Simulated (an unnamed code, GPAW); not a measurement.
# Geometry or basis: what sets the conductance of a Na chain with a Ti atom on top of one atom, part 2 of 4

Wanted: T(E) of a Na chain with a Ti atom on top of one atom at a relaxed geometry in two programs, beside the unrelaxed structure.

GPAW 26.7.0 and the unnamed code; unnamed-code plane waves; relaxation of the junction with the lead ends held; PAW set soft_1 (the session's first sound run).

So far. Step 2 (Relaxation): The relaxation lowered the energy of the cell by 0.743 eV.

**3. Plane-wave reference (PBE)**

Plane waves give the reference curve, free of the bias of atom-centred orbitals.

This step: unnamed-code plane waves; Landauer transmission by layers, zero bias; PAW set soft_1 (unnamed code).

Contents of input.yaml:

```yaml
crystal:
  lattice:
    - [9.0, 0.0, 0.0]
    - [0.0, 9.0, 0.0]
    - [0.0, 0.0, 49.5]
  atoms:
    - { symbol: Na, position: [0.5, 0.5, 0.0333333333] }
    - { symbol: Na, position: [0.5, 0.5, 0.1] }
    - { symbol: Na, position: [0.5, 0.5, 0.1666666667] }
    - { symbol: Na, position: [0.5, 0.5, 0.2333333333] }
    - { symbol: Na, position: [0.5, 0.5, 0.3] }
    - { symbol: Na, position: [0.440748674, 0.5020457839, 0.3701842172] }
    - { symbol: Na, position: [0.6182088659, 0.5013754214, 0.4332957987] }
    - { symbol: Na, position: [0.3734242851, 0.5019364587, 0.4949719739] }
    - { symbol: Ti, position: [0.7278840677, 0.5018373748, 0.4988733555] }
    - { symbol: Na, position: [0.5976886344, 0.5013019515, 0.5625787535] }
    - { symbol: Na, position: [0.46220933, 0.5017874152, 0.6294503467] }
    - { symbol: Na, position: [0.5, 0.5, 0.7] }
    - { symbol: Na, position: [0.5, 0.5, 0.7666666667] }
    - { symbol: Na, position: [0.5, 0.5, 0.8333333333] }
    - { symbol: Na, position: [0.5, 0.5, 0.9] }
    - { symbol: Na, position: [0.5, 0.5, 0.9666666667] }
kpoints:
  mp_grid: { grid: [1, 1, 2] }
hamiltonian:
  xc: pbe
  pseudopotentials: { kind: paw, paw: { folder: soft_1 } }
scf:
  occupations: { method: fermi_dirac, width: 0.1 }
output:
  transmission:
    leads: [[0, 1]]
    e_range: [-2, 2]
    de: 0.025
    kmesh: [1, 1]
    reduced_basis: true
  write_potential: true
  write_density: true
  volumetric_format: npy
  elf: true
```

Launch:

```sh
> dft run input.yaml --threads 4 --pin off --max-ram 8192MiB --backend cpu --events-out ev --progress --plain --runs-dir out
```

Numbers of over 12 decimals in the logs are rounded to 6 here.

The program printed:

```text
[...]
Crystal: 16 atoms, lattice volume = 4009.500 Å³
Basis set: ecut = 420 eV, 78353 PW (Γ)
Bands: 90, of which v1, the nominal top of the filled ones, is band 74 counted from 1 (73 counted from 0)
Symmetry: 1 space group operations
[...]
k-points: 2
[...]
SCF iter   1: F=—  HF=-24789.664783 eV  |F-HF|=—  |Δ(HF+E_count)|=         —  Δρ=5.33e-2  dr2=4.84e2  ethr=3.10e-3  ⟨swp⟩=14.0  Hψ=848  notcnv=0
[...]
SCF iter  43: F=-24782.542944 eV  HF=-24782.542944 eV  |F-HF|=4.15e-8  |Δ(HF+E_count)|=   3.82e-8  Δρ=1.46e-6  dr2=8.77e-8  ethr=6.80e-11  ⟨swp⟩=20.5  Hψ=1069  notcnv=0
SCF 1 converged in 43 iterations: F = -24782.542944 eV  dr2 = 8.77e-8
[...]
transmission: 62 of 372 steps passed
transmission: 124 of 372 steps passed
[...]
transmission: 372 of 372 steps passed
WARN: The output density's exchange-correlation potential varies sharply where the density is thin. Do not read a vacuum level from v_tot or v_xc, or from such a field of the output density. On a cell that repeats whose density bears no net charge and no dipole along the vacuum's axis use v_es (v_loc + v_h of the components); under efield.dipole_correction with no amplitude use v_es + v_field, which holds any externa [...]
SCF converged after 43 iterations
Free energy (F): -24782.542944 eV
[...]
Internal energy: -24781.777281 eV  (E = F + TS)
E sigma→0 (E₀):  -24782.160113 eV
Entropy (-TS):   -0.765664 eV (-47.854 meV/atom)
Fermi energy:    -2.200403 eV
[...]
--- Band table (eV) ---
  k-point 0: bands = [... 70 lower, -2.6035, -2.3060, -2.2256, -2.2180, -2.1007, -2.0573, -2.0383, -1.9287, ... 12 higher]
  k-point 1: bands = [... 70 lower, -2.4418, -2.4192, -2.2949, -2.1278, -2.0573, -2.0383, -2.0382, -1.9510, ... 12 higher]
--- Transmission ---
  basis      : 717 plane waves across, 62 finite elements along
  points     : 1, standing for a mesh of 1 x 1
  filling    : by the input's occupations and mesh, since the crystals that have channels conduct as metals do. If one of these is a semiconductor, that mesh has misplaced its level
  energies   : 161 from -2.000000 to 2.000000 eV about the Fermi level, 0.025000 eV apart; the leads are filled to 0.000000 eV, and channels, transmission and decay are at 0.000000 eV
  crystal 0  : Na1, at the sites [0, 1], period 3.3000 Å, over 33.00 Å; its Hamiltonian steps by up to 2.8 meV
    offset         : up to 0.0000 Å between an atom of the period and one for which it stands
    filled         : 9.1 meV over the level at which it is neutral
    channels       : 1.000000e0 a spin
    conductance    : 9.5655e13 S/m² at 300 K; may be off by some 0.0 % by where its bands' edges are placed, 0.0 % from the distance to neutral
  junction   : crystal 0 to crystal 0, -0.00 to 46.20 Å
    transmission   : 9.931184e-1 a spin
    error estimate : 7.994518e-5 a spin from the reduction of the transverse basis, at the most 1.106901e-2 at 1.825000 eV
    conductance    : 8.8304e13 S/m² at 300 K (8.8343e13 on every other energy)
    error estimate : 0.0 % from the energy spacing and 0.0 % from band edges of the leads and from resonances (wavevectors taken as independent; lower de), 0.0 % from the reduction of the transverse basis, 1.3 % from the steps of its leads' Hamiltonians or their offsets (lay more layers), 1.2 % from the distance to neutral
    resistance     : 8.7037e-4 Ω µm² beyond half of each lead's own
```

Wall time 2.3 min (4 threads of Intel Xeon Platinum 8559C (Emerald Rapids), shared host); peak memory 4.1 GiB.

Reading the cycles: dr2 is the Hartree energy of the density residual (eV), the measure of convergence; HF is the Harris–Foulkes estimate of the energy, which meets the free energy F at convergence.

Numbers from this step:

```yaml
free_energy: -24782.5429 eV
smearing_term_ts: 0.7657 eV
lead_level: 0 eV from the Fermi level
transmission_at_the_fermi_level_one_spin: 0.9931
open_channels_of_the_lead_at_the_fermi_level_one_spin: 1
step_of_the_potential_along_the_lead: 2.8 meV
offset_of_the_lead: 0 Å
filling_of_the_lead_less_its_bulk_value_in_size: 9.1 meV
conductance: 0.9231 G₀
```

One spin. Table of transmission, zone mean by energy, zero at the Fermi level:

| energy (eV) | transmission, zone mean |
| --- | --- |
| -2.000 | 0 |
| -1.800 | 0 |
| -1.600 | 0 |
| -1.400 | 0 |
| -1.200 | 0 |
| -1.000 | 0 |
| -0.800 | 0.251 |
| -0.600 | 0.938 |
| -0.425 | 0.974 |
| -0.400 | 0.973 |
| -0.200 | 0.964 |
| -0.050 | 0.997 |
| 0.000 | 0.993 |
| 0.150 | 0.648 |
| 0.200 | 0.500 |
| 0.400 | 0.588 |
| 0.600 | 0.00240 |
| 0.800 | 0.515 |
| 1.000 | 0.680 |
| 1.175 | 0.966 |
| 1.200 | 0.550 |
| 1.400 | 0.754 |
| 1.425 | 0.755 |
| 1.600 | 0.711 |
| 1.800 | 1.47 |
| 2.000 | 1.51 |

One spin. Table of open channels, zone mean by energy, zero at the Fermi level:

energy (eV), open channels, zone mean and a bar:
```
   -1.000       0.00 
   -0.800       1.00 ##########
   -0.600       1.00 ##########
   -0.400       1.00 ##########
   -0.200       1.00 ##########
    0.000       1.00 ##########
    0.200       1.00 ##########
    0.400       1.00 ##########
    0.600       1.00 ##########
    0.800       1.00 ##########
    1.000       1.00 ##########
    1.200       1.00 ##########
    1.400       1.00 ##########
    1.600       1.00 ##########
    1.800       3.00 ##############################
    2.000       3.00 ##############################
```

Crystal 0, spin -, k parallel (0, 0); distinct values, listed up to 1.5 1/Å. The Im kz of the slowest decaying states by energy, zero at the Fermi level:

| energy (eV) | decay 1 (Å⁻¹) | decay 2 (Å⁻¹) | decay 3 (Å⁻¹) | decay 4 (Å⁻¹) |
| --- | --- | --- | --- | --- |
| -2.000 | 0.530 | 1.02 | 1.08 | 1.16 |
| -1.800 | 0.480 | 0.989 | 1.06 | 1.14 |
| -1.600 | 0.425 | 0.961 | 1.03 | 1.11 |
| -1.400 | 0.361 | 0.932 | 1.01 | 1.09 |
| -1.200 | 0.283 | 0.902 | 0.984 | 1.07 |
| -1.000 | 0.170 | 0.871 | 0.958 | 1.04 |
| -0.800 | 0.840 | 0.931 | 1.02 | 1.16 |
| -0.600 | 0.806 | 0.903 | 0.990 | 1.14 |
| -0.400 | 0.772 | 0.875 | 0.963 | 1.11 |
| -0.200 | 0.736 | 0.845 | 0.935 | 1.09 |
| 0.000 | 0.697 | 0.814 | 0.907 | 1.07 |
| 0.200 | 0.657 | 0.782 | 0.877 | 1.04 |
| 0.400 | 0.614 | 0.749 | 0.847 | 1.02 |
| 0.600 | 0.568 | 0.714 | 0.815 | 0.990 |
| 0.800 | 0.518 | 0.677 | 0.782 | 0.963 |
| 1.000 | 0.462 | 0.638 | 0.748 | 0.935 |
| 1.200 | 0.399 | 0.596 | 0.712 | 0.906 |
| 1.400 | 0.324 | 0.551 | 0.674 | 0.877 |
| 1.600 | 0.224 | 0.502 | 0.634 | 0.847 |
| 1.800 | 0.447 | 0.591 | 0.815 | 0.890 |
| 2.000 | 0.384 | 0.545 | 0.782 | 0.860 |

Crystal 0, spin -, k parallel (0, 0). The Re kz of states that move upwards by energy, zero at the Fermi level:

| energy (eV) | channel 1 (Å⁻¹) | channel 2 (Å⁻¹) | channel 3 (Å⁻¹) |
| --- | --- | --- | --- |
| -1.000 | - | - | - |
| -0.800 | 0.149 | - | - |
| -0.600 | 0.271 | - | - |
| -0.400 | 0.354 | - | - |
| -0.200 | 0.421 | - | - |
| 0.000 | 0.479 | - | - |
| 0.200 | 0.531 | - | - |
| 0.400 | 0.578 | - | - |
| 0.600 | 0.623 | - | - |
| 0.800 | 0.664 | - | - |
| 1.000 | 0.704 | - | - |
| 1.200 | 0.742 | - | - |
| 1.400 | 0.779 | - | - |
| 1.600 | 0.816 | - | - |
| 1.800 | 0.0639 | 0.0639 | 0.852 |
| 2.000 | 0.242 | 0.242 | 0.892 |

The electrostatic potential energy of an electron (with the applied field's), less the Fermi level, planar mean oscillates, so the rows of the table below give means over windows of 3.3 Å about each position, cut where the curve ends. Its maxima inside the range that stand out by 2 % of the span (Å: eV): 3.3: 2.91, 6.6: 2.91, 9.9: 2.90, 13.2: 2.91, 16.6: 2.90, 19.8: 2.69, 22.7: 2.52, 26.5: 2.57, 29.6: 2.78, 32.9: 2.92, 36.3: 2.91, 39.6: 2.90, 42.9: 2.91, 46.2: 2.91. Its first 14 minima: 1.6: 1.39, 5.0: 1.39, 8.2: 1.38, 11.6: 1.39, 14.8: 1.35, 18.3: 1.30, 21.4: 1.20, 24.6: -0.795, 27.9: 1.25, 31.2: 1.35, 34.6: 1.36, 38.0: 1.39, 41.2: 1.38, 44.5: 1.39.

Electrostatic potential energy of an electron (with the applied field's), less the Fermi level, planar mean against z; means over each step:

| z (Å) | electrostatic potential energy of an electron (with the applied field's), less the Fermi level, planar mean (eV) |
| --- | --- |
| 1.65 | 2.41 |
| 4.95 | 2.41 |
| 8.25 | 2.41 |
| 11.55 | 2.41 |
| 14.85 | 2.38 |
| 18.15 | 2.32 |
| 21.45 | 2.17 |
| 24.75 | 1.14 |
| 28.05 | 2.24 |
| 31.35 | 2.36 |
| 34.65 | 2.39 |
| 37.95 | 2.41 |
| 41.25 | 2.41 |
| 44.55 | 2.41 |
| 47.85 | 2.39 |

The valence density, planar mean oscillates, so the rows of the table below give means over windows of 3.3 Å about each position, cut where the curve ends. Its first 14 maxima inside the range that stand out by 2 % of the span (Å: e/Å³): 1.6: 0.147, 5.0: 0.147, 8.2: 0.147, 11.6: 0.147, 14.8: 0.147, 18.3: 0.146, 21.4: 0.148, 24.6: 0.277, 27.9: 0.144, 31.2: 0.145, 34.6: 0.147, 38.0: 0.147, 41.2: 0.147, 44.5: 0.147. Its minima: 3.2: 0.00433, 6.7: 0.00435, 9.8: 0.00432, 13.3: 0.00440, 16.4: 0.00398, 19.9: 0.00438, 22.6: 0.00686, 26.8: 0.00675, 29.3: 0.00413, 33.1: 0.00396, 36.2: 0.00439, 39.7: 0.00432, 42.8: 0.00435, 46.3: 0.00433.

Table of valence density, planar mean by z; means over each step:

| z (Å) | valence density, planar mean (e/Å³) |
| --- | --- |
| 1.65 | 0.0337 |
| 4.95 | 0.0337 |
| 8.25 | 0.0337 |
| 11.55 | 0.0337 |
| 14.85 | 0.0336 |
| 18.15 | 0.0337 |
| 21.45 | 0.0347 |
| 24.75 | 0.0773 |
| 28.05 | 0.0342 |
| 31.35 | 0.0336 |
| 34.65 | 0.0335 |
| 37.95 | 0.0337 |
| 41.25 | 0.0337 |
| 44.55 | 0.0337 |
| 47.85 | 0.0349 |

Valence density in the ca plane at fractional y = 0.500, with atoms of Na and Ti within 0.2 Å of it. It is the smooth field of the valence electrons, not physical close to the nuclei.

Ten steps, logarithmic in the rise over the least value, from '0' (0 e/Å³) to '9' (19 e/Å³), each cell a mean:
```
00000000000000000000000000000000000000000000
00000000000000000000000000000000000000000000
00000000000000000000000000000000000000000000
00000000000000000000012110000000000000000000
00000000000000000000246521000000000000000000
00000000000000000001368752000000000000000000
00000000000011100001478852100000000000000000
00000000000146520001357641100123200000000000
00000000000279841000124311000378610000000000
00000000000279840000011110001489820000000000
00000100000135410000001000000267510000012100
00024520000001100000000000000023100000267620
00158961000000000000122100000000000000389830
00159962000000000000367410000000000000278720
00036631000000000001599620000000000000124210
00001100000000000001489610000000000000000000
00000000000000000000134200000000000000000000
00000000000000000000000000000000000000000000
00000000000000000000000000000000000000000000
00000000000000000000000000000000000000000000
00000000000000000000000000000000000000000000
00000000000000000000000000000000000000000000
00000000000000000000000000000000000000000000
00000000000000000000000000000000000000000000
```
Columns run along c (16.0 Å, from fractional 0.34 to 0.66 of the cell), rows up along a (9.0 Å). Atoms in or near the plane, at fractional coordinates: Na at (0.37, 0.44), Na at (0.43, 0.62), Na at (0.49, 0.37), Ti at (0.50, 0.73), Na at (0.56, 0.60), Na at (0.63, 0.46).

ELF in the ca plane at fractional y = 0.500, with atoms of Na and Ti within 0.2 Å of it. It is the smooth field of the valence electrons, not physical close to the nuclei.

Values, 13 rows by 16 columns, each cell a mean:
```
0.10 0.11 0.13 0.15 0.15 0.13 0.09 0.30 0.55 0.14 0.09 0.11 0.12 0.13 0.13 0.12
0.16 0.19 0.32 0.44 0.43 0.51 0.31 0.10 0.21 0.11 0.43 0.43 0.38 0.36 0.29 0.22
0.41 0.44 0.63 0.59 0.21 0.43 0.59 0.27 0.55 0.24 0.71 0.37 0.51 0.69 0.60 0.51
0.75 0.74 0.85 0.45 0.14 0.15 0.57 0.51 0.68 0.46 0.39 0.09 0.25 0.87 0.82 0.79
0.89 0.66 0.80 0.38 0.41 0.38 0.38 0.25 0.44 0.38 0.23 0.50 0.17 0.84 0.44 0.62
0.69 0.10 0.21 0.46 0.34 0.33 0.45 0.52 0.50 0.59 0.23 0.49 0.21 0.47 0.17 0.16
0.39 0.41 0.29 0.54 0.16 0.13 0.58 0.20 0.20 0.62 0.20 0.15 0.40 0.27 0.48 0.28
0.35 0.44 0.35 0.55 0.75 0.62 0.37 0.35 0.39 0.30 0.55 0.38 0.84 0.24 0.46 0.23
0.53 0.14 0.11 0.67 0.78 0.62 0.24 0.38 0.42 0.18 0.57 0.64 0.89 0.45 0.08 0.18
0.83 0.33 0.39 0.80 0.55 0.38 0.27 0.08 0.10 0.24 0.35 0.37 0.73 0.80 0.48 0.70
0.81 0.79 0.78 0.63 0.24 0.13 0.24 0.18 0.19 0.29 0.12 0.12 0.41 0.73 0.79 0.80
0.51 0.58 0.48 0.21 0.04 0.01 0.04 0.18 0.27 0.08 0.01 0.01 0.09 0.31 0.49 0.49
0.20 0.22 0.13 0.05 0.02 0.01 0.02 0.26 0.51 0.09 0.01 0.01 0.03 0.08 0.17 0.20
```
Columns run along c (16.0 Å, from fractional 0.34 to 0.66 of the cell), rows up along a (9.0 Å). Atoms in or near the plane, at fractional coordinates: Na at (0.37, 0.44), Na at (0.43, 0.62), Na at (0.49, 0.37), Ti at (0.50, 0.73), Na at (0.56, 0.60), Na at (0.63, 0.46).

Electrostatic potential energy in the ca plane at fractional y = 0.500, with atoms of Na and Ti within 0.2 Å of it. With pseudopotentials it is smooth inside the atoms' cores, unlike the true potential.

Ten even steps from '0' (-47 eV) to '9' (1 eV), each cell a mean:
```
99999999999999999999999999999999999999999999
99999999999999999999999999999999999999999999
99999999999999999999988899999999999999999999
99999999999999999999876788999999999999999999
99999999999999999998632358999999999999999999
99999999999999999998410037999999999999999999
99999999999988889998400027999988899999999999
99999999999852379998510147999865789999999999
99999999999700048999864578998600179999999999
99999999999710048999988899998400078999999999
99988889999863479999999999999620389999876789
99874468999988899999999999999876789998720279
99840027999999999999877899999999999998500058
99830027999999999998621589999999999998610168
99862158999999999998300179999999999999865689
99988789999999999998400279999999999999988899
99999999999999999998754789999999999999999999
99999999999999999999888899999999999999999999
99999999999999999999999999999999999999999999
99999999999999999999999999999999999999999999
99999999999999999999999999999999999999999999
99999999999999999999999999999999999999999999
99999999999999999999999999999999999999999999
99999999999999999999999999999999999999999999
```
Columns run along c (16.0 Å, from fractional 0.34 to 0.66 of the cell; values clipped at the 3rd and 97th percentile), rows up along a (9.0 Å). Atoms in or near the plane, at fractional coordinates: Na at (0.37, 0.44), Na at (0.43, 0.62), Na at (0.49, 0.37), Ti at (0.50, 0.73), Na at (0.56, 0.60), Na at (0.63, 0.46).

T at the Fermi level is 0.993 of 1 open channels a spin.

(Continued in part 3 of 4.)

[Logs are printed without paths, hosts, clocks, repeated set-up lines and the standing remarks that a program may print on its own settings, such as how far it seeks lower states.]

[Hosts, paths, dates, database ids (printed as entryN), source tags and the programs' standing remarks are cut or masked in the printed files.]
